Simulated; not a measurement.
# A ladder of settings on generalised stacking fault on (111) (glide set) of a Ge-Si solid solution (72 atoms), part 2 of 3

Aim: see how far forces, energy, pressure and gap of generalised stacking fault on (111) (glide set) of a Ge-Si solid solution (72 atoms) move when the settings change, and what each change costs. A setting counts as converged where the r.m.s. difference of forces stays under 1 % of the r.m.s. force.

Kohn-Sham DFT, PBE, PAW (set soft_2), plane waves.

The cell: 51 Ge and 21 Si. The host structure and its lattice constant were typed by rule, without a check against the phase diagram.

So far. Step 3 (Functional revPBE): Forces differ from the reference by 11 meV/Å r.m.s., 2.3 % of their size; the pressure by +1.3 GPa and the gap by +0.0061 eV. Step 4 (Cutoff 250 eV): Forces differ from the reference by 20 meV/Å r.m.s., 4.3 % of their size, over a tolerance of 1 %; the energy by +886 meV/atom and the pressure by +0.49 GPa. The setting is coarser than the default on purpose.

## (5) Support functions low

The cell is solved in localised support functions. The level low gives here a grid of 30×54×90 points and a radius of 4.19 Å.

This step: Kohn-Sham DFT, PBE, PAW (set soft_2), localised support functions (low).

The input, input.yaml:

```yaml
crystal:
  lattice:
    - [6.84865, 0.0, 0.0]
    - [0.0, 11.86221, 0.0]
    - [0.5707, 0.0, 19.57091]
  atoms:
    [... the 72 atom lines of step 2 ...]
kpoints:
  mp_grid: { grid: [2, 1, 1] }
hamiltonian:
  xc: pbe
scf:
  occupations: { method: gaussian, width: 0.025 }
  eigensolver: { kind: { support_functions: { accuracy: low } } }
  mixing: { beta: 0.4 }
  max_iter: 150
output:
  forces: true
  stress: true
  eigenvalues: true
```

Launch:

```
dft run input.yaml --threads 8 --pin off --max-ram 15872MiB --backend cpu --events-out ev --progress --plain --runs-dir out
```

Numbers of over 12 decimals in the logs are rounded to 6 here.

The program printed:

```text
Warning: scf.eigensolver.kind.support_functions: disabling space-group detection — the functions' gradient is summed over unrotated k-points, so no spatial operation reduces the k-mesh or symmetrises the density; time reversal is kept, so that k and −k are solved as one point where they differ and the mesh holds both, and exact exchange and, on two spinor components, a DFT+U term hold to it where the run has them: [...]
settings of this run that can trade accuracy for cost: scf.eigensolver.kind.support_functions; scf.eigensolver.kind.support_functions.accuracy: low [...]
[...]
Crystal: 72 atoms, lattice volume = 1589.943 Å³
Basis set: ecut = 420 eV, 31103 PW (Γ), exchange–correlation on 96×160×270 points (8 copies of the dense FFT grid, shifted against one another)
Bands: 479, of which v1, the nominal top of the filled ones, is band 399 counted from 1 (398 counted from 0)
Symmetry: 1 space group operations
k-points: 2
[...]
Eigensolver: Support functions (low, 30×54×90 points, laid for a spacing of at most 0.228497 Å, radius 4.185265 Å, 2 species' potentials softened for the grid, 2 wholly corrected for its errors in the mean over positions, 2 with the egg-box correction, energy correction by stochastic trace)
[...]
SCF iter   1: F=—  HF=-232371.457891 eV  |F-HF|=—  |Δ(HF+E_count)|=         —  Δρ=3.32e-2  dr2=1.83e1  ethr=1.00e-1
[...]
SCF iter  10: F=—  HF=-232384.314449 eV  |F-HF|=—  |Δ(HF+E_count)|=   1.88e-3  Δρ=8.12e-5  dr2=5.17e-5  ethr=8.94e-9  κ⁻¹=5.2e-8(r=7)
SCF iter  11: F=-232384.315620 eV  HF=-232384.315625 eV  |F-HF|=5.20e-6  |Δ(HF+E_count)|=   1.18e-3  Δρ=1.29e-5  dr2=2.18e-6  ethr=6.48e-9
SCF 1 converged in 11 iterations: F = -232384.334442 eV  dr2 = 2.18e-6
[...]
SCF converged after 11 iterations
Stability not checked: this state was not tested for a lower state beside it, because the mixer in use, unlike msr1, does not test its closes by its own steps (another_mixer; see scf.mixing.algorithm and scf.lower_state_search)
Free energy (F): -232384.334442 eV
[...]
Internal energy: -232384.334442 eV  (E = F + TS)
E sigma→0 (E₀):  -232384.334442 eV
Entropy (-TS):   -0.000000 eV (-0.000 meV/atom)
Fermi energy:    8.314555 eV
[...]
Σ components = -232384.334442   (vs F -232384.334442, Δ=0.00e0)
--- Forces (eV/Å), atoms counted from 1 ---
  atom   1  Ge    -1.57261579    -0.90762105     0.06882339
  atom   2  Ge    -0.20340622    -0.52351542    -0.01535299
  atom   3  Ge     0.06144739    -0.07923833     0.40302790
  atom   4  Si     0.02292484     0.07682970     0.06979765
[...]
atom  72  Si     1.42332277     0.41236712     0.04154239
  max |Σ_I F_I| component: 6.46e-4 eV/Å
--- Stress (GPa, compression-positive) ---
        0.666271       0.013315      -0.855705
        0.013315       6.976418      -0.036029
       -0.855705      -0.036029       2.203678
  P = ⅓ Tr σ = 3.2821 GPa (32.821 kbar)
--- Band table (eV) ---
[...]
```

The job ended after 38 s (8 threads of AMD EPYC 9R45, shared host; peak memory 2.6 GiB; 4.9 min of CPU time).

The program notes that the band table was not solved further than the SCF left it and it switched symmetry off.

Keys that differ from the reference: support_functions.accuracy = "low", scf.max_iter = 150 and scf.mixing.beta = 0.4.

Forces differ from the reference by 0.23 meV/Å r.m.s., 0.049 % of their size, well within a tolerance of 1 %; the energy by -1.1 meV/atom. It took 38 s and 11 cycles; the reference's time can't be set against it, since the two runs asked for unlike analyses.

## (6) Γ point alone

Dropping to Γ tests how far the cell itself samples the zone.

This step: Kohn-Sham DFT, PBE, PAW (set soft_2), plane waves.

input.yaml, the sections that differ from step 5:

```yaml
kpoints:
  mp_grid: { grid: [1, 1, 1] }
scf:
  occupations: { method: gaussian, width: 0.025 }
output:
  forces: true
  stress: true
  populations: intrinsic
  dos:
    method: { smearing: { sigma: 0.15 } }
    de: 0.1
    projected: { site_lists: { Ge: [Ge], Si: [Si] } }
  eigenvalues: true
# crystal, hamiltonian: as in step 5
```

The program printed:

```text
[...]
Crystal: 72 atoms, lattice volume = 1589.943 Å³
Basis set: ecut = 420 eV, 31103 PW (Γ), exchange–correlation on 96×160×270 points (8 copies of the dense FFT grid, shifted against one another)
Bands: 479, of which v1, the nominal top of the filled ones, is band 399 counted from 1 (398 counted from 0)
Symmetry: 1 space group operations
[...]
k-points: 1
[...]
SCF iter   1: F=—  HF=-232382.180468 eV  |F-HF|=—  |Δ(HF+E_count)|=         —  Δρ=3.63e-3  dr2=3.15e-1  ethr=1.77e-3  ⟨swp⟩=6.0  Hψ=1720  notcnv=0
[...]
SCF iter  12: F=-232382.104973 eV  HF=-232382.104973 eV  |F-HF|=2.22e-8  |Δ(HF+E_count)|=   3.72e-8  Δρ=8.43e-7  dr2=4.70e-8  ethr=1.25e-11  ⟨swp⟩=9.0  Hψ=2338  notcnv=0
SCF 1 converged in 12 iterations: F = -232382.104973 eV  dr2 = 4.70e-8
[...]
SCF converged after 12 iterations
Free energy (F): -232382.104973 eV
[...]
Internal energy: -232382.104973 eV  (E = F + TS)
E sigma→0 (E₀):  -232382.104973 eV
Fermi energy:    8.283744 eV
[...]
--- Forces (eV/Å), atoms counted from 1 ---
  atom   1  Ge    -1.25178782    -0.96252312     0.32643708
  atom   2  Ge     0.04745522    -0.56391126    -0.05002770
  atom   3  Ge    -0.24200965    -0.10688901     0.55189274
  atom   4  Si     0.31088091     0.10896892    -0.04057847
  atom   5  Si    -1.29724967    -0.48971398     0.01772593
  atom   6  Ge     0.59617952     0.06891111    -0.36945031
  atom   7  Si     0.17609380    -0.40562250     0.13160182
  atom   8  Ge     0.35913061    -0.14923439    -0.95223202
  atom   9  Ge    -0.01176014     0.12767156     0.40544959
  atom  10  Si     0.12002499     0.37756867     0.01883514
  atom  11  Si    -1.35317771     0.48454208     0.57193844
  atom  12  Si    -0.04641500     0.09803842    -0.41224831
  atom  13  Ge    -0.61696921     0.19158671    -0.24909096
  atom  14  Ge     0.19942720     0.00763036     0.02285711
[...]
atom  71  Ge    -0.26372776    -0.05691601     0.77921403
  atom  72  Si     1.11571179     0.47811412    -0.22194062
  max |Σ_I F_I| component: 1.29e-5 eV/Å
--- Stress (GPa, compression-positive) ---
       -6.037963       0.016406      -1.801278
        0.016406      12.170833      -0.032444
       -1.801278      -0.032444       2.524067
  P = ⅓ Tr σ = 2.8856 GPa (28.856 kbar)
--- Band table (eV) ---
[...]
--- intrinsic populations: 72 sites ---
  site symbol       q [e]
     0     Ge     14.0307
     1     Ge     14.0183
     2     Ge     13.9977
[...]
71     Si      3.9632
  spilling = -0.000000 (of n_electrons = 798.000000)
```

Wall time 6.1 s (8 threads); peak memory 2.4 GiB; 44 s of CPU time.

Forces differ from the reference by 185 meV/Å r.m.s., 39 % of their size, far over a tolerance of 1 %; the energy by +30 meV/atom, the pressure by -0.39 GPa and the gap by +0.037 eV. The setting is coarser than the default on purpose.

## (7) Functional r2SCAN (500 eV)

The meta-GGA r2SCAN uses the kinetic energy density as well as the density and its gradient. Besides, the cutoff goes from 420 to 500 eV.

This step: Kohn-Sham DFT, r2SCAN, PAW (set soft_2), plane waves.

input.yaml, the sections that differ from step 6:

```yaml
kpoints:
  mp_grid: { grid: [2, 1, 1] }
hamiltonian:
  xc: r2scan
output:
  forces: true
  stress: true
  populations: intrinsic
  dos:
    method: { smearing: { sigma: 0.08 } }
    de: 0.1
    projected: { site_lists: { Ge: [Ge], Si: [Si] } }
  eigenvalues: true
# crystal, scf: as in step 6
```

The program printed:

```text
[...]
Crystal: 72 atoms, lattice volume = 1589.943 Å³
Basis set: ecut = 500 eV, 40331 PW (Γ), exchange–correlation on 200×360×576 points (64 copies of the dense FFT grid, shifted against one another)
Bands: 479, of which v1, the nominal top of the filled ones, is band 399 counted from 1 (398 counted from 0)
Symmetry: 1 space group operations
[...]
k-points: 2
[...]
SCF iter   1: F=—  HF=-232857.161356 eV  |F-HF|=—  |Δ(HF+E_count)|=         —  Δρ=6.92e-3  dr2=7.33e-1  dr2_τ=2.36e-1  ethr=1.77e-3  ⟨swp⟩=5.5  Hψ=3443  notcnv=0  defer=48
[...]
SCF iter  10: F=—  HF=-232857.505108 eV  |F-HF|=—  |Δ(HF+E_count)|=   3.30e-7  Δρ=3.88e-6  dr2=2.42e-7  dr2_τ=2.41e-9  ethr=5.24e-10  ⟨swp⟩=2.0  Hψ=989  notcnv=0  defer=144
SCF iter  11: F=-232857.505108 eV  HF=-232857.505108 eV  |F-HF|=8.12e-9  |Δ(HF+E_count)|=   1.97e-7  Δρ=1.36e-6  dr2=4.28e-8  dr2_τ=2.99e-10  ethr=1.25e-11  ⟨swp⟩=12.0  Hψ=4592  notcnv=0
SCF 1 converged in 11 iterations: F = -232857.505108 eV  dr2 = 4.28e-8
[...]
SCF converged after 11 iterations
Free energy (F): -232857.505108 eV
[...]
Internal energy: -232857.505108 eV  (E = F + TS)
E sigma→0 (E₀):  -232857.505108 eV
Entropy (-TS):   -0.000000 eV (-0.000 meV/atom)
Fermi energy:    8.417830 eV
[...]
Σ components = -232857.505108   (vs F -232857.505108, Δ=0.00e0)
--- Forces (eV/Å), atoms counted from 1 ---
  atom   1  Ge    -1.59648242    -0.84996827    -0.00720534
  atom   2  Ge    -0.18649415    -0.48077979    -0.03928045
  atom   3  Ge     0.05737808    -0.07492909     0.35902098
  atom   4  Si     0.03184455     0.07323116     0.07658030
[...]
atom  72  Si     1.45572924     0.35648898     0.09954131
  max |Σ_I F_I| component: 2.60e-5 eV/Å
--- Stress (GPa, compression-positive) ---
       -1.704663       0.013070      -0.869826
        0.013070       4.292743      -0.035476
       -0.869826      -0.035476      -0.471224
  P = ⅓ Tr σ = 0.7056 GPa (7.056 kbar)
--- Band table (eV) ---
[...]
--- intrinsic populations: 72 sites ---
  site symbol       q [e]
     0     Ge     14.0386
     1     Ge     14.0158
     2     Ge     14.0067
[...]
71     Si      3.9512
  spilling = 0.000000 (of n_electrons = 798.000000)
```

Wall time 23 s (8 threads); peak memory 11 GiB.

Forces differ from the reference by 31 meV/Å r.m.s., 6.4 % of their size; the pressure by -2.6 GPa and the gap by -0.025 eV. It took 23 s and 11 cycles; the reference's time can't be set against it, since the two runs asked for unlike analyses.

## (8) Dispersion D3(BJ)+ATM

Semilocal functionals miss long-range dispersion, so a term for it is added. Such a term doesn't depend on the density, so the levels stay.

This step: Kohn-Sham DFT, PBE+D3(BJ) with three-body term, PAW (set soft_2), plane waves.

input.yaml, the sections that differ from step 7:

```yaml
hamiltonian:
  xc: pbe
  dispersion: d3bjatm
output:
  forces: true
  stress: true
  populations: true
  dos:
    method: { smearing: { sigma: 0.15 } }
    de: 0.1
    projected: { site_lists: { Ge: [Ge], Si: [Si] } }
  eigenvalues: true
# crystal, kpoints, scf: as in step 7
```

The program printed:

```text
[...]
Crystal: 72 atoms, lattice volume = 1589.943 Å³
Basis set: ecut = 420 eV, 31103 PW (Γ), exchange–correlation on 96×160×270 points (8 copies of the dense FFT grid, shifted against one another)
Bands: 479, of which v1, the nominal top of the filled ones, is band 399 counted from 1 (398 counted from 0)
Symmetry: 1 space group operations
[...]
k-points: 2
[...]
SCF iter   1: F=—  HF=-232405.706678 eV  |F-HF|=—  |Δ(HF+E_count)|=         —  Δρ=2.74e-3  dr2=4.50e-1  ethr=1.77e-3  ⟨swp⟩=5.5  Hψ=3384  notcnv=0  defer=47
[...]
SCF iter  12: F=—  HF=-232405.632226 eV  |F-HF|=—  |Δ(HF+E_count)|=   7.37e-8  Δρ=1.29e-6  dr2=5.94e-7  ethr=1.25e-11  ⟨swp⟩=11.0  Hψ=4538  notcnv=0  recentre
SCF iter  13: F=-232405.632226 eV  HF=-232405.632226 eV  |F-HF|=2.23e-8  |Δ(HF+E_count)|=   3.74e-8  Δρ=7.11e-7  dr2=4.45e-8  ethr=1.25e-11  ⟨swp⟩=2.0  Hψ=2566  notcnv=0
SCF 1 converged in 13 iterations: F = -232405.632226 eV  dr2 = 4.45e-8
[...]
SCF converged after 13 iterations
Free energy (F): -232405.632226 eV
[...]
Internal energy: -232405.632226 eV  (E = F + TS)
E sigma→0 (E₀):  -232405.632226 eV
Entropy (-TS):   -0.000000 eV (-0.000 meV/atom)
Fermi energy:    8.314688 eV
[...]
Σ components = -232405.632226   (vs F -232405.632226, Δ=0.00e0)
--- Forces (eV/Å), atoms counted from 1 ---
  atom   1  Ge    -1.28724800    -0.87539158     0.17600411
  atom   2  Ge    -0.20004085    -0.51709483     0.02897299
  atom   3  Ge     0.06186768    -0.08050022     0.40795209
  atom   4  Si     0.02229417     0.07677292     0.07073332
[...]
atom  72  Si     1.16635044     0.38086579    -0.04695303
  max |Σ_I F_I| component: 1.04e-5 eV/Å
--- Stress (GPa, compression-positive) ---
       -0.857422       0.013674      -0.715603
        0.013674       5.113561      -0.034651
       -0.715603      -0.034651       0.476601
  P = ⅓ Tr σ = 1.5776 GPa (15.776 kbar)
--- Band table (eV) ---
[...]
--- Löwdin populations: 72 sites ---
  site symbol       q [e]
     0     Ge     13.9982
     1     Ge     13.9856
     2     Ge     13.9777
[...]
71     Si      3.9323
  spilling = 0.002355 (of n_electrons = 798.000000)
```

Wall time 14 s (8 threads); peak memory 6.8 GiB; 1.8 min of CPU time.

Forces differ from the reference by 64 meV/Å r.m.s., 13 % of their size; the pressure by -1.7 GPa.

## (9) A changed input

A doubtful change is made on purpose, to see how the program answers.

This step: Kohn-Sham DFT, PBE+U, PAW (set soft_2), plane waves.

input.yaml, the sections that differ from step 8:

```yaml
hamiltonian:
  xc: pbe
  hubbard: { sites: [{ species: Si, l: p, u_eff: -5.0 }] }
scf:
  occupations: { method: gaussian, width: 0.025 }
  max_iter: 60
output:
  forces: true
# crystal, kpoints: as in step 8
```

The program printed:

```text
Ge: projections on atomic orbitals take those of the free atom [Ar] 3d10 4s2 4p2, of charge +0.00 (hamiltonian.pseudopotentials.projection_atoms); the dataset's partial waves leave at most 1.2e-6 of an orbital's norm unspanned inside its sphere
Si: projections on atomic orbitals take those of the free atom [Ne] 3s2 3p2, of charge +0.00 (hamiltonian.pseudopotentials.projection_atoms); the dataset's partial waves leave at most 6.1e-8 of an orbital's norm unspanned inside its sphere
[...]
Crystal: 72 atoms, lattice volume = 1589.943 Å³
Basis set: ecut = 420 eV, 31103 PW (Γ), exchange–correlation on 96×160×270 points (8 copies of the dense FFT grid, shifted against one another)
Bands: 471, of which v1, the nominal top of the filled ones, is band 399 counted from 1 (398 counted from 0)
Symmetry: 1 space group operations
[...]
k-points: 2
[...]
SCF iter   1: F=—  HF=-232472.624942 eV  |F-HF|=—  |Δ(HF+E_count)|=         —  Δρ=3.96e-2  dr2=2.72e1  ethr=3.10e-3  ⟨swp⟩=5.5  Hψ=3315  notcnv=0  defer=33
[...]
SCF iter  15: F=-232462.320106 eV  HF=-232462.320106 eV  |F-HF|=4.07e-8  |Δ(HF+E_count)|=   3.02e-8  Δρ=6.41e-7  dr2=5.88e-8  ethr=1.25e-11  ⟨swp⟩=2.0  Hψ=2720  notcnv=0
SCF 1 converged in 15 iterations: F = -232462.320106 eV  dr2 = 5.88e-8
[...]
SCF converged after 15 iterations
Free energy (F): -232462.320106 eV
[...]
Internal energy: -232462.320106 eV  (E = F + TS)
E sigma→0 (E₀):  -232462.320106 eV
Entropy (-TS):   -0.000000 eV (-0.000 meV/atom)
Fermi energy:    8.287279 eV
[...]
--- Forces (eV/Å), atoms counted from 1 ---
  atom   1  Ge    -1.55605057    -0.95782689     0.06529698
  atom   2  Ge    -0.21357258    -0.55019514     0.00250266
  atom   3  Ge     0.06064941    -0.07970535     0.41879501
  atom   4  Si     0.02815636     0.07611073     0.06550801
  atom   5  Si    -1.56193930    -0.53852592    -0.27633592
  atom   6  Ge     0.32106512     0.11377483    -0.27039010
  atom   7  Si     0.45177737    -0.43185212     0.04241722
  atom   8  Ge     0.09766313    -0.13436758    -0.83342054
  atom   9  Ge     0.27762791     0.15839145     0.29732256
  atom  10  Si    -0.21266086     0.40300196     0.11483902
  atom  11  Si    -1.55523078     0.52841653     0.35609864
  atom  12  Si    -0.31571027     0.07562262    -0.41602620
  atom  13  Ge    -0.31816379     0.18406117    -0.38896322
  atom  14  Ge    -0.05734172     0.02157574     0.15352819
[...]
atom  71  Ge     0.01177516    -0.08500618     0.70460766
  atom  72  Si     1.39648867     0.47369439     0.05112276
  max |Σ_I F_I| component: 2.61e-5 eV/Å
Occupation matrices written to <dir>
```

The job ended after 11 s (8 threads; peak memory 7.4 GiB).

The run converged on the changed input; its numbers don't describe the system as set up.

The fault in the input: a negative U (hamiltonian.hubbard.sites = [{"species": "Si", "l": "p", "u_eff": -5.0}]). The fix is to take out hamiltonian.hubbard.sites.

How far it lies from the reference, the plane-wave single point:

```
r.m.s. difference of force components : 20.2 meV/Å
longest difference of force vectors   : 91.98 meV/Å
force difference over r.m.s. force    : 4.256 %
```

## (10) Another setting: crystal.symmetry.detect = false

Changed here: crystal.symmetry.detect = false.

This step: Kohn-Sham DFT, PBE, PAW (set soft_2), plane waves.

The input, input.yaml:

```yaml
crystal:
  lattice:
    - [6.84865, 0.0, 0.0]
    - [0.0, 11.86221, 0.0]
    - [0.5707, 0.0, 19.57091]
  atoms:
    [... the 72 atom lines of step 2 ...]
  symmetry: { detect: false }
kpoints:
  mp_grid: { grid: [2, 1, 1] }
hamiltonian:
  xc: pbe
scf:
  occupations: { method: gaussian, width: 0.025 }
output:
  forces: true
  stress: true
  populations: intrinsic
  dos:
    method: { smearing: { sigma: 0.08 } }
    de: 0.1
    projected: { site_lists: { Ge: [Ge], Si: [Si] } }
  eigenvalues: true
```

The program printed:

```text
[...]
Crystal: 72 atoms, lattice volume = 1589.943 Å³
Basis set: ecut = 420 eV, 31103 PW (Γ), exchange–correlation on 96×160×270 points (8 copies of the dense FFT grid, shifted against one another)
Bands: 479, of which v1, the nominal top of the filled ones, is band 399 counted from 1 (398 counted from 0)
Symmetry: 1 space group operations
k-points: 2
[...]
SCF iter   1: F=—  HF=-232384.332622 eV  |F-HF|=—  |Δ(HF+E_count)|=         —  Δρ=2.74e-3  dr2=4.50e-1  ethr=1.77e-3  ⟨swp⟩=5.5  Hψ=3384  notcnv=0  defer=47
[...]
SCF iter  12: F=—  HF=-232384.258169 eV  |F-HF|=—  |Δ(HF+E_count)|=   7.37e-8  Δρ=1.29e-6  dr2=5.94e-7  ethr=1.25e-11  ⟨swp⟩=11.0  Hψ=4538  notcnv=0  recentre
SCF iter  13: F=-232384.258169 eV  HF=-232384.258169 eV  |F-HF|=2.23e-8  |Δ(HF+E_count)|=   3.74e-8  Δρ=7.11e-7  dr2=4.45e-8  ethr=1.25e-11  ⟨swp⟩=2.0  Hψ=2566  notcnv=0
SCF 1 converged in 13 iterations: F = -232384.258169 eV  dr2 = 4.45e-8
[...]
SCF converged after 13 iterations
Free energy (F): -232384.258169 eV
[...]
Internal energy: -232384.258169 eV  (E = F + TS)
E sigma→0 (E₀):  -232384.258169 eV
Entropy (-TS):   -0.000000 eV (-0.000 meV/atom)
Fermi energy:    8.314688 eV
[...]
Σ components = -232384.258169   (vs F -232384.258169, Δ=0.00e0)
--- Forces (eV/Å), atoms counted from 1 ---
  atom   1  Ge    -1.57241834    -0.90783709     0.06852427
  atom   2  Ge    -0.20363268    -0.52362337    -0.01486298
  atom   3  Ge     0.06160569    -0.07932101     0.40284619
  atom   4  Si     0.02298067     0.07672982     0.06964050
[...]
atom  72  Si     1.42341965     0.41208213     0.04175246
  max |Σ_I F_I| component: 1.04e-5 eV/Å
--- Stress (GPa, compression-positive) ---
        0.659806       0.013217      -0.855880
        0.013217       6.972397      -0.036280
       -0.855880      -0.036280       2.196385
  P = ⅓ Tr σ = 3.2762 GPa (32.762 kbar)
--- Band table (eV) ---
[...]
--- intrinsic populations: 72 sites ---
  site symbol       q [e]
     0     Ge     14.0312
     1     Ge     14.0103
     2     Ge     14.0027
[...]
71     Si      3.9649
  spilling = 0.000000 (of n_electrons = 798.000000)
```

Wall time 14 s (8 threads); peak memory 6.9 GiB.

Forces differ from the reference by 0.001 meV/Å r.m.s., 2.0e-4 % of their size.

(Continued in part 3 of 3.)

[Logs are printed without paths, hosts, clocks, repeated set-up lines and the standing remarks that a program may print on its own settings, such as how far it seeks lower states.]

[Hosts, paths, dates, database ids (printed as entryN), source tags and the programs' standing remarks are cut or masked in the printed files.]
